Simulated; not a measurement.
**Phonon-limited resistivity of Pd-Os-Pd stack of (111) layers**

How good a conductor is Pd-Os-Pd stack of (111) layers when only phonons scatter, and how much computing does the answer need?

Method: DFT PBEsol, scalar-relativistic, plane waves, PAW; PAW set soft_1.

## Step 1: Set-up

The cell holds 3 atoms: 2 Pd and 1 Os. Its edges and angles: a = 2.709 Å, b = 2.709 Å, c = 15.425 Å, α = 90.0°, β = 90.0°, γ = 120.0°. Vacuum lies along c.

## Step 2: Relaxing cell and atoms

The structure is brought to rest under this functional.

input.yaml reads:

```yaml
crystal:
  lattice:
    - [2.70946, 0.0, 0.0]
    - [-1.35473, 2.34646, 0.0]
    - [0.0, 0.0, 15.42453]
  atoms:
    - { symbol: Pd, position: [0.0, 0.0, 0.3565748] }
    - { symbol: Os, position: [0.33333333, 0.66666667, 0.5] }
    - { symbol: Pd, position: [0.66666667, 0.33333333, 0.6434252] }
  periodic: [true, true, false]
kpoints:
  mp_grid: { grid: [12, 12, 1] }
hamiltonian:
  xc: pbesol
  pseudopotentials: { kind: paw, paw: { folder: soft_1 }, xc_functional: pbe }
scf:
  occupations: { method: gaussian, width: 0.1 }
output:
  forces: true
  stress: true
  eigenvalues: true
relax:
  adjacent_minimum: "off"
  f_tol: 0.005
  max_steps: 80
  cell: { stress_2d_tol: 0.02 }
```

On the command line:

```bash
dft run input.yaml --threads 4 --pin off --max-ram 12288MiB --backend cpu --events-out ev --progress --plain --runs-dir out
```

Numbers of over 12 decimals in the logs are rounded to 6 here.

Output:

```text
Warning: crystal.periodic: the lattice vector that does not repeat stood 0.000° off the slab's normal, 15.425 Å along it as the deck builds it. The run solves the slab on a vector along the normal, 32.649 Å long, with every atom where it was (on the deck's vector they left 11.00 Å outside them, and the widest stretch free of ions among them is 2.21 Å). A fractional position that the run reports is one of the run's ce [...]
crystal.periodic: the lattice vector that does not repeat stood 0.000° off the slab's normal, 15.425 Å along it as the deck builds it. The run solves the slab on a vector along the normal, 32.649 Å long, with every atom where it was (on the deck's vector they left 11.00 Å outside them, and the widest stretch free of ions among them is 2.21 Å). A fractional position that the run reports is one of the run's cell, which [...]
Engine: dft, aarch64-unknown-linux-gnu
Pseudopotentials: kind: paw
Pseudopotential: Pd, paw, valence charge 18, recommended cutoff 420 eV (normal), soft_1/Pd.paw
Pseudopotential: Os, paw, valence charge 16, recommended cutoff 420 eV (normal), soft_1/Os.paw
Functional definition: PBEsol
  exchange = pbesol_x
  correlation = pbesol_c
Crystal: 3 atoms, lattice volume = 207.571 Å³
Basis set: ecut = 420 eV, 4099 PW (Γ), exchange–correlation on 40×40×450 points (8 copies of the dense FFT grid, shifted against one another)
Bands: 32, of which v1, the nominal top of the filled ones, is band 26 counted from 1 (25 counted from 0)
Symmetry: 12 space group operations
Space group: P-3m1 (ITA 164), of the structure as read, at distance tolerance 5.9e-5 Å
k-points: 19 of 144
Non-local potential: Pd, projectors of the file, l = 0: 2, l = 1: 2, l = 2: 2, l = 3: 1
Non-local potential: Os, projectors of the file, l = 0: 3, l = 1: 2, l = 2: 2, l = 3: 1
PAW form: soft (Blöchl's): semilocal exchange-correlation on the pseudo side does not see the compensation charge
PAW frozen core: Pd, regenerated for the run's functional, and the local potential with it (the file was generated under x = pbe(κ = 0.804, μ = 0.219515), c = pbe(β = 0.066725))
PAW frozen core: Os, regenerated for the run's functional, and the local potential with it (the file was generated under x = pbe(κ = 0.804, μ = 0.219515), c = pbe(β = 0.066725))
PAW one-centre angular grid: Pd, 590 points (default); XC on 64 Gauss nodes
PAW one-centre angular grid: Os, 590 points (default); XC on 64 Gauss nodes
Initial density: superposition of atomic densities (neutral atoms: chi_scale 0, normalization atom)
Initial wavefunctions: pseudopotential atomic-orbital guess
Functional: x = pbesol(κ = 0.804, μ = 0.123457), c = pbesol(β = 0.046)
SCF iter   1: F=—  HF=-25072.256566 eV  |F-HF|=—  |Δ(HF+E_count)|=         —  Δρ=1.37e-1  dr2=1.08e2  ethr=3.10e-3  ⟨swp⟩=16.4  Hψ=5073  notcnv=0  defer=2
preconditioner: auto → LDOS  [metal: Δε(μ)=0.012 eV  Ē_g=6.688 eV  σ=0.100 eV  W_gap=0.07  n_scr=22 (ndim 8)  ℏωp=13.6 eV  f_vac=0.752  D(μ)=6.83/eV (n_scr^D=24)  β→1.0]
SCF iter   2: F=—  HF=-25067.276540 eV  |F-HF|=—  |Δ(HF+E_count)|=    4.98e0  Δρ=8.24e-2  dr2=1.18e1  ethr=3.10e-3  ⟨swp⟩=5.1  Hψ=2044  notcnv=0  defer=13
SCF iter   3: F=—  HF=-25064.262221 eV  |F-HF|=—  |Δ(HF+E_count)|=    3.01e0  Δρ=3.58e-2  dr2=5.59e0  ethr=3.10e-3  ⟨swp⟩=3.8  Hψ=1842  notcnv=0  defer=15
SCF iter   4: F=—  HF=-25063.876523 eV  |F-HF|=—  |Δ(HF+E_count)|=   3.86e-1  Δρ=7.86e-3  dr2=1.02e-1  ethr=3.10e-3  ⟨swp⟩=3.0  Hψ=1323  notcnv=0  defer=19
SCF iter   5: F=—  HF=-25063.885760 eV  |F-HF|=—  |Δ(HF+E_count)|=   9.24e-3  Δρ=2.33e-3  dr2=3.16e-2  ethr=1.95e-4  ⟨swp⟩=3.4  Hψ=1523  notcnv=0  defer=19
SCF iter   6: F=—  HF=-25063.882320 eV  |F-HF|=—  |Δ(HF+E_count)|=   3.44e-3  Δρ=7.00e-4  dr2=2.28e-3  ethr=6.07e-5  ⟨swp⟩=3.1  Hψ=1219  notcnv=0  defer=19
SCF iter   7: F=—  HF=-25063.882716 eV  |F-HF|=—  |Δ(HF+E_count)|=   3.96e-4  Δρ=5.29e-4  dr2=1.70e-3  ethr=4.39e-6  ⟨swp⟩=3.7  Hψ=1484  notcnv=0  defer=19
SCF iter   8: F=—  HF=-25063.882570 eV  |F-HF|=—  |Δ(HF+E_count)|=   1.46e-4  Δρ=1.31e-4  dr2=1.72e-4  ethr=3.27e-6  ⟨swp⟩=2.9  Hψ=958  notcnv=0  defer=19
SCF iter   9: F=—  HF=-25063.882576 eV  |F-HF|=—  |Δ(HF+E_count)|=   5.53e-6  Δρ=6.14e-5  dr2=6.60e-6  ethr=3.30e-7  ⟨swp⟩=2.8  Hψ=1029  notcnv=0  defer=19
SCF iter  10: F=—  HF=-25063.882555 eV  |F-HF|=—  |Δ(HF+E_count)|=   2.05e-5  Δρ=1.70e-5  dr2=7.85e-7  ethr=1.27e-8  ⟨swp⟩=3.5  Hψ=1340  notcnv=0  defer=19
SCF iter  11: F=—  HF=-25063.882556 eV  |F-HF|=—  |Δ(HF+E_count)|=   5.38e-7  Δρ=7.58e-6  dr2=2.40e-7  ethr=1.92e-10  ⟨swp⟩=22.8  Hψ=4547  notcnv=0
iter 12 did not close the SCF: its close was put off until two iterations running show no level that it waits for move by more than its bar (scf_convergence_deferred on its scf_iter line)
SCF iter  12: F=-25063.882556 eV  HF=-25063.882556 eV  |F-HF|=1.51e-9  |Δ(HF+E_count)|=   4.37e-8  Δρ=2.21e-6  dr2=1.89e-8  ethr=1.92e-10  ⟨swp⟩=8.1  Hψ=2573  notcnv=0
SCF iter  13: F=-25063.882556 eV  HF=-25063.882556 eV  |F-HF|=6.65e-9  |Δ(HF+E_count)|=   5.18e-9  Δρ=1.16e-6  dr2=2.53e-9  ethr=3.63e-11  ⟨swp⟩=5.5  Hψ=2726  notcnv=0
SCF 1 converged in 13 iterations: F = -25063.882556 eV  dr2 = 2.53e-9
  greatest PAW one-centre occupation: 1.000 electrons in one spin orbital (limit 2), on the Os atom at site 1 (counted from 0), in its partial waves of l = 0
relax step   1: F+E_penalty+E_count = -25063.88255599 eV  Δ(F+E_penalty+E_count) = +0.000e0 eV  max|allowed force component| = 3.492e-1 eV/Å  Δτ_max = 0.0000 Å  P = -3.286 N/m  Ω = 207.571 Å³  fix = [c, alpha, beta]  reactions: c -0.000 N/m  (13 SCF iters, dr2 threshold 1.00e-7 eV, accepted)
Crystal: 3 atoms, lattice volume = 203.755 Å³
Basis set: ecut = 420 eV, 4027 PW (Γ), exchange–correlation on 40×40×450 points (8 copies of the dense FFT grid, shifted against one another)
Initial density: handed on by an earlier stage of this run
Initial wavefunctions: those handed on with the density
iter 1 solved again at ethr=5.02e-4 eV; its pass at ethr=3.10e-3 eV (dr2=2.61e-1 eV) is discarded
SCF iter   1: F=—  HF=-25063.904765 eV  |F-HF|=—  |Δ(HF+E_count)|=         —  Δρ=8.49e-3  dr2=2.53e-1  ethr=5.02e-4  ⟨swp⟩=3.1  Hψ=4601  notcnv=0
preconditioner: auto → LDOS  [metal: Δε(μ)=0.031 eV  Ē_g=7.031 eV  σ=0.100 eV  W_gap=0.17  n_scr=22 (ndim 8)  ℏωp=13.8 eV  f_vac=0.750  D(μ)=4.39/eV (n_scr^D=20)  β→1.0]
SCF iter   2: F=—  HF=-25063.907974 eV  |F-HF|=—  |Δ(HF+E_count)|=   3.21e-3  Δρ=6.23e-3  dr2=2.01e-1  ethr=4.87e-4  ⟨swp⟩=3.0  Hψ=1160  notcnv=0
[...]
SCF iter   2: F=—  HF=-25063.914783 eV  |F-HF|=—  |Δ(HF+E_count)|=   6.63e-3  Δρ=5.18e-3  dr2=9.01e-2  ethr=1.23e-4  ⟨swp⟩=3.5  Hψ=1363  notcnv=0
SCF iter   3: F=—  HF=-25063.900639 eV  |F-HF|=—  |Δ(HF+E_count)|=   1.41e-2  Δρ=1.09e-3  dr2=7.87e-3  ethr=1.23e-4  ⟨swp⟩=3.0  Hψ=1091  notcnv=0
SCF iter   4: F=—  HF=-25063.900449 eV  |F-HF|=—  |Δ(HF+E_count)|=   1.89e-4  Δρ=6.08e-4  dr2=9.67e-4  ethr=1.51e-5  ⟨swp⟩=3.3  Hψ=1375  notcnv=0
SCF iter   5: F=—  HF=-25063.900201 eV  |F-HF|=—  |Δ(HF+E_count)|=   2.48e-4  Δρ=1.87e-4  dr2=6.93e-5  ethr=1.86e-6  ⟨swp⟩=3.4  Hψ=1266  notcnv=0
SCF iter   6: F=—  HF=-25063.900221 eV  |F-HF|=—  |Δ(HF+E_count)|=   1.98e-5  Δρ=1.12e-4  dr2=3.10e-5  ethr=1.33e-7  ⟨swp⟩=3.4  Hψ=1388  notcnv=0
SCF iter   7: F=—  HF=-25063.900218 eV  |F-HF|=—  |Δ(HF+E_count)|=   2.92e-6  Δρ=3.45e-5  dr2=4.87e-6  ethr=5.97e-8  ⟨swp⟩=3.6  Hψ=1270  notcnv=0
SCF iter   8: F=—  HF=-25063.900192 eV  |F-HF|=—  |Δ(HF+E_count)|=   2.54e-5  Δρ=6.49e-6  dr2=4.64e-7  ethr=9.37e-9  ⟨swp⟩=3.6  Hψ=1257  notcnv=0
SCF iter   9: F=—  HF=-25063.900192 eV  |F-HF|=—  |Δ(HF+E_count)|=   1.53e-8  Δρ=2.36e-6  dr2=2.59e-8  ethr=8.92e-10  ⟨swp⟩=2.7  Hψ=1108  notcnv=0
SCF iter  10: F=—  HF=-25063.900192 eV  |F-HF|=—  |Δ(HF+E_count)|=   3.57e-8  Δρ=8.14e-7  dr2=2.70e-9  ethr=4.98e-11  ⟨swp⟩=3.5  Hψ=1375  notcnv=0
SCF iter  11: F=—  HF=-25063.900192 eV  |F-HF|=—  |Δ(HF+E_count)|=  6.11e-10  Δρ=2.26e-7  dr2=1.49e-10  ethr=5.19e-12  ⟨swp⟩=3.6  Hψ=1332  notcnv=0
SCF iter  12: F=—  HF=-25063.900192 eV  |F-HF|=—  |Δ(HF+E_count)|=  7.89e-10  Δρ=4.71e-8  dr2=3.25e-12  ethr=1.00e-12  ⟨swp⟩=3.4  Hψ=1219  notcnv=0
SCF iter  13: F=-25063.900192 eV  HF=-25063.900192 eV  |F-HF|=1.82e-11  |Δ(HF+E_count)|=  5.82e-11  Δρ=1.10e-8  dr2=3.28e-13  ethr=1.00e-12  ⟨swp⟩=14.2  Hψ=4692  notcnv=0
SCF 3 converged in 13 iterations: F = -25063.900192 eV  dr2 = 3.28e-13
relax step   3: F+E_penalty+E_count = -25063.90019250 eV  Δ(F+E_penalty+E_count) = -1.764e-2 eV  max|allowed force component| = 3.060e-2 eV/Å  Δτ_max = 0.0307 Å  P = -0.155 N/m  Ω = 205.884 Å³  energy of the carried Pulay correction = +1.372e-4 eV  fix = [c, alpha, beta]  reactions: c -0.000 N/m  (13 SCF iters, accepted)
[...]
relax step   4: F+E_penalty+E_count = -25063.90030047 eV  Δ(F+E_penalty+E_count) = -1.080e-4 eV  max|allowed force component| = 2.508e-3 eV/Å  Δτ_max = 0.0030 Å  P = +0.039 N/m  Ω = 205.835 Å³  energy of the carried Pulay correction = +1.412e-4 eV  fix = [c, alpha, beta]  reactions: c +0.000 N/m  (6 SCF iters, dr2 threshold 5.85e-8 eV, accepted)
[...]
relax step   5: F+E_penalty+E_count = -25063.90030099 eV  Δ(F+E_penalty+E_count) = -5.192e-7 eV  max|allowed force component| = 1.337e-4 eV/Å  Δτ_max = 0.0004 Å  P = +0.025 N/m  Ω = 205.868 Å³  energy of the carried Pulay correction = +1.385e-4 eV  fix = [c, alpha, beta]  reactions: c +0.000 N/m  (6 SCF iters, dr2 threshold 1.81e-9 eV, accepted)
[...]
relax step   6: F+E_penalty+E_count = -25063.90029933 eV  Δ(F+E_penalty+E_count) = +1.665e-6 eV  max|allowed force component| = 1.611e-5 eV/Å  Δτ_max = 0.0002 Å  P = +0.001 N/m  Ω = 205.897 Å³  energy of the carried Pulay correction = +1.361e-4 eV  fix = [c, alpha, beta]  reactions: c +0.000 N/m  (6 SCF iters, dr2 threshold 7.36e-10 eV, accepted)
Initial wavefunctions: pseudopotential atomic-orbital guess (no wavefunctions were taken with the density)
iter 1 solved again at ethr=6.83e-8 eV; its pass at ethr=3.10e-3 eV (dr2=3.55e-5 eV) is discarded
SCF iter   1: F=—  HF=-25063.900171 eV  |F-HF|=—  |Δ(HF+E_count)|=         —  Δρ=8.58e-6  dr2=3.08e-8  ethr=6.83e-8  ⟨swp⟩=7.5  Hψ=8336  notcnv=0
SCF iter   2: F=—  HF=-25063.900154 eV  |F-HF|=—  |Δ(HF+E_count)|=   1.72e-5  Δρ=4.12e-6  dr2=2.66e-8  ethr=5.93e-11  ⟨swp⟩=5.6  Hψ=2245  notcnv=0
SCF iter   3: F=—  HF=-25063.900154 eV  |F-HF|=—  |Δ(HF+E_count)|=   5.60e-9  Δρ=1.42e-6  dr2=4.13e-9  ethr=5.12e-11  ⟨swp⟩=3.0  Hψ=1300  notcnv=0
SCF iter   4: F=—  HF=-25063.900154 eV  |F-HF|=—  |Δ(HF+E_count)|=   2.84e-9  Δρ=3.20e-7  dr2=1.44e-10  ethr=7.95e-12  ⟨swp⟩=3.1  Hψ=1244  notcnv=0
SCF iter   5: F=—  HF=-25063.900154 eV  |F-HF|=—  |Δ(HF+E_count)|=  2.62e-10  Δρ=1.02e-7  dr2=4.60e-11  ethr=1.00e-12  ⟨swp⟩=3.3  Hψ=1185  notcnv=0
SCF iter   6: F=—  HF=-25063.900154 eV  |F-HF|=—  |Δ(HF+E_count)|=  8.73e-11  Δρ=2.72e-8  dr2=5.75e-12  ethr=1.00e-12  ⟨swp⟩=1.5  Hψ=693  notcnv=0
SCF iter   7: F=-25063.900154 eV  HF=-25063.900154 eV  |F-HF|=7.28e-12  |Δ(HF+E_count)|=  6.55e-11  Δρ=2.99e-8  dr2=1.68e-12  ethr=1.00e-12  ⟨swp⟩=16.7  Hψ=4790  notcnv=0
SCF 7 converged in 7 iterations: F = -25063.900154 eV  dr2 = 1.68e-12
relax step   7: F+E_penalty+E_count = -25063.90015398 eV  Δ(F+E_penalty+E_count) = +1.454e-4 eV  max|allowed force component| = 7.070e-5 eV/Å  Δτ_max = 0.0000 Å  P = +0.007 N/m  Ω = 205.897 Å³  fix = [c, alpha, beta]  reactions: c +0.000 N/m  stress off target by 6.62e-3 N/m on what of the cell is left free  SCF on the basis re-selected at this cell (its energy is not comparable with the rows above)  (7 SCF iters)
basis re-selected at this cell: Δ(F+E_penalty+E_count) = +1.454e-4 eV, ΔP = +0.006 N/m vs the last step (what re-selecting the basis moved, of the pressure what is left beyond the Pulay correction that the steps carried, after the strain that the cell walked since its last selection, with what the two solves' SCF thresholds leave and, on support functions, any second-order correction that the steps lacked; it is no m [...]
SCF converged after 7 iterations
Free energy (F): -25063.900154 eV
Harris-Foulkes:  -25063.900154 eV  (|F-HF|=7.28e-12)
Internal energy: -25063.880360 eV  (E = F + TS)
E sigma→0 (E₀):  -25063.890257 eV
Entropy (-TS):   -0.019794 eV (-6.598 meV/atom)
Fermi energy:    -4.924973 eV
--- Per-component energies (eV) ---
  E_band       = -1730.202701
  E_kinetic    = 1389.695692
  E_local      = -238381.289201  (includes V_loc(G=0)·N_el)
  E_nonlocal   = 945.238361
  E_hartree    = 118008.177609
  E_xc         = -506.944106
  E_vxc        = -594.085000  (∫ρ·V_xc dr)
  E_paw        = -16405.681831  (= ΣΔE_a)
  E_vpaw       = -1106.118620  (= ΣTr[D̂ρ^β])
  E_aug_tail   = 0.000865  (compensation charges beyond the density's cutoff)
  E_ewald      = 109886.069204
  E_core_change = 0.853048  (= ΣΔE_core)
  E_smearing   = -0.019794  (= −TS)
  E_closure    = 0.000000  (closes the sum)
  Σ components = -25063.900154   (vs F -25063.900154, Δ=0.00e0)
--- Forces (eV/Å), atoms counted from 1 ---
  atom   1  Pd     0.00000000    -0.00000000    -0.00007070
  atom   2  Os     0.00000000     0.00000000     0.00000000
  atom   3  Pd    -0.00000000     0.00000000     0.00007070
  max |Σ_I F_I| component: 0.00e0 eV/Å
--- 2D stress c σ (N/m, compression-positive) ---
        0.006617       0.000000       0.000000
        0.000000       0.006617      -0.000000
        0.000000      -0.000000       0.000000
  P = ½ c Tr σ = 0.0066 N/m
--- Band table (eV; the first three rows and the last of 19) ---
  k-point 0: bands = [... 22 lower, -7.7621, -6.2341, -6.2341, -5.9306, -5.9306, -5.5268, -4.1975, -3.9036, ... 2 higher]
  k-point 1: bands = [... 22 lower, -7.6020, -6.7620, -6.3420, -6.1803, -5.8570, -5.0094, -4.7380, -3.9100, ... 2 higher]
  k-point 2: bands = [... 22 lower, -7.2429, -7.2093, -6.6485, -6.5200, -5.5965, -5.0869, -3.9363, -3.8480, ... 2 higher]
  k-point 18: bands = [... 22 lower, -6.1187, -6.1187, -5.2755, -5.2755, -3.9418, 1.1531, 2.2213, 2.2213, ... 2 higher]
--- Relaxed structure (6 steps of the walk, 5 accepted, 1 SCFs on fresh bases) ---
  F+E_penalty+E_count = -25063.90015398 eV   max|allowed force component| = 7.070e-5 eV/Å   (the final SCF, on the basis selected at the relaxed cell)
  cell:  # Å, volume = 205.8972 Å³
    - [2.698513, 0.0, 0]
    - [-1.349257, 2.336981, 0]
    - [0, 0, 32.649065200624]
  atoms:
    - { symbol: Pd, position: [1.6207487530538896e-18, 0, 0.169507] }
    - { symbol: Os, position: [0.333333, 0.666667, 0.236217] }
    - { symbol: Pd, position: [0.666667, 0.333333, 0.302927] }
```

The job ended after 18 s (4 threads of Arm Neoverse V1, shared host; peak memory 0.58 GiB; 70 s of CPU time).

The steps of the relaxation:

```csv
step,energy less that of the first step (eV),largest force component (eV/Å),volume (Å³)
1,0.0000,0.3492,207.57
2,0.0058,0.4427,203.75
3,-0.0176,0.0306,205.88
4,-0.0177,0.0025,205.84
5,-0.0177,0.0001,205.87
6,-0.0177,0.0000,205.90
7*,-0.0176,0.0001,205.90
```

Relaxation steps marked * repeat the geometry before them on a plane-wave basis chosen anew for their cell, so energy and pressure can jump there. Relaxation step 2 was tried and not accepted.

Forces are held to the 12 operations that the run works with; a distortion that breaks them can't arise in this run.

```
cell as run  before  after  change
      a (Å)   2.709  2.699  -0.4 %
      b (Å)   2.709  2.699  -0.4 %
```

The atoms that moved most (Å, along periodic axes as changes of fractional coordinates times the final cell, across vacuum about the mean position):

| atom | dx | dy | dz | length |
| --- | --- | --- | --- | --- |
| Pd3 | 0.000 | 0.000 | -0.034 | 0.034 |
| Pd1 | 0.000 | 0.000 | 0.034 | 0.034 |

Final coordinates:

```xyz
3
Lattice="2.6985 0.0000 0.0000 -1.3493 2.3370 0.0000 0.0000 0.0000 32.6491" Properties=species:S:1:pos:R:3
Pd    0.0000    0.0000    5.5343
Os    0.0000    1.5580    7.7123
Pd    1.3493    0.7790    9.8903
```

Numbers from this step:

```yaml
metallic_on_mesh: yes
gap_on_the_k_mesh: 0 eV
```

The relaxation ends with a largest force component of 7.1e-5 eV/Å.

## Step 3: Relaxing tightly for phonons

No force is left; the cell is relaxed once more with another smearing and tight thresholds.

input.yaml, the sections that differ from step 2:

```yaml
crystal:
  lattice:
    - [2.6985133768, 0.0, 0.0]
    - [-1.3492566884, 2.3369811368, 0.0]
    - [0.0, 0.0, 32.6490652006]
  atoms:
    - { symbol: Pd, position: [0.0, 0.0, 0.1695072509] }
    - { symbol: Os, position: [0.3333333333, 0.6666666667, 0.2362170234] }
    - { symbol: Pd, position: [0.6666666667, 0.3333333333, 0.302926796] }
  periodic: [true, true, false]
scf:
  occupations: { method: methfessel_paxton, width: 0.2 }
relax:
  adjacent_minimum: "off"
  f_tol: 0.001
  max_steps: 60
  cell: { stress_2d_tol: 0.002 }
# kpoints, hamiltonian, output: as in step 2
```

Output:

```text
[the first part of the log is left out]
  E_paw        = -16405.699156  (= ΣΔE_a)
  E_vpaw       = -1106.149555  (= ΣTr[D̂ρ^β])
  E_aug_tail   = 0.000864  (compensation charges beyond the density's cutoff)
  E_ewald      = 109918.944228
  E_core_change = 0.853048  (= ΣΔE_core)
  E_smearing   = 0.004883  (= −TS)
  E_closure    = 0.000000  (closes the sum)
  Σ components = -25063.889261   (vs F -25063.889261, Δ=0.00e0)
[...]
--- 2D stress c σ (N/m, compression-positive) ---
        0.000458      -0.000000      -0.000000
       -0.000000       0.000458       0.000000
       -0.000000       0.000000       0.000000
  P = ½ c Tr σ = 0.0005 N/m
--- Band table (eV; the first three rows and the last of 19) ---
[...]
--- Relaxed structure (4 steps of the walk, 4 accepted, 1 SCFs on fresh bases) ---
[...]
cell:  # Å, volume = 205.8008 Å³
    - [2.697881, 0, 0]
    - [-1.348940, 2.336433, 0]
    - [0, 0, 32.6490652006]
  atoms:
    - { symbol: Pd, position: [0, 0, 0.169470] }
    - { symbol: Os, position: [0.333333, 0.666667, 0.236217] }
    - { symbol: Pd, position: [0.666667, 0.333333, 0.302964] }
```

Elapsed: 13 s, on 4 threads; peak memory 0.58 GiB.

Little changed from the start: no atom moved by 0.005 Å and no cell edge by 0.1 %.

(Continued in part 2 of 4.)

[Logs are printed without paths, hosts, clocks, repeated set-up lines and the standing remarks that a program may print on its own settings, such as how far it seeks lower states.]

[Hosts, paths, dates, database ids (printed as entryN), source tags and the programs' standing remarks are cut or masked in the printed files.]
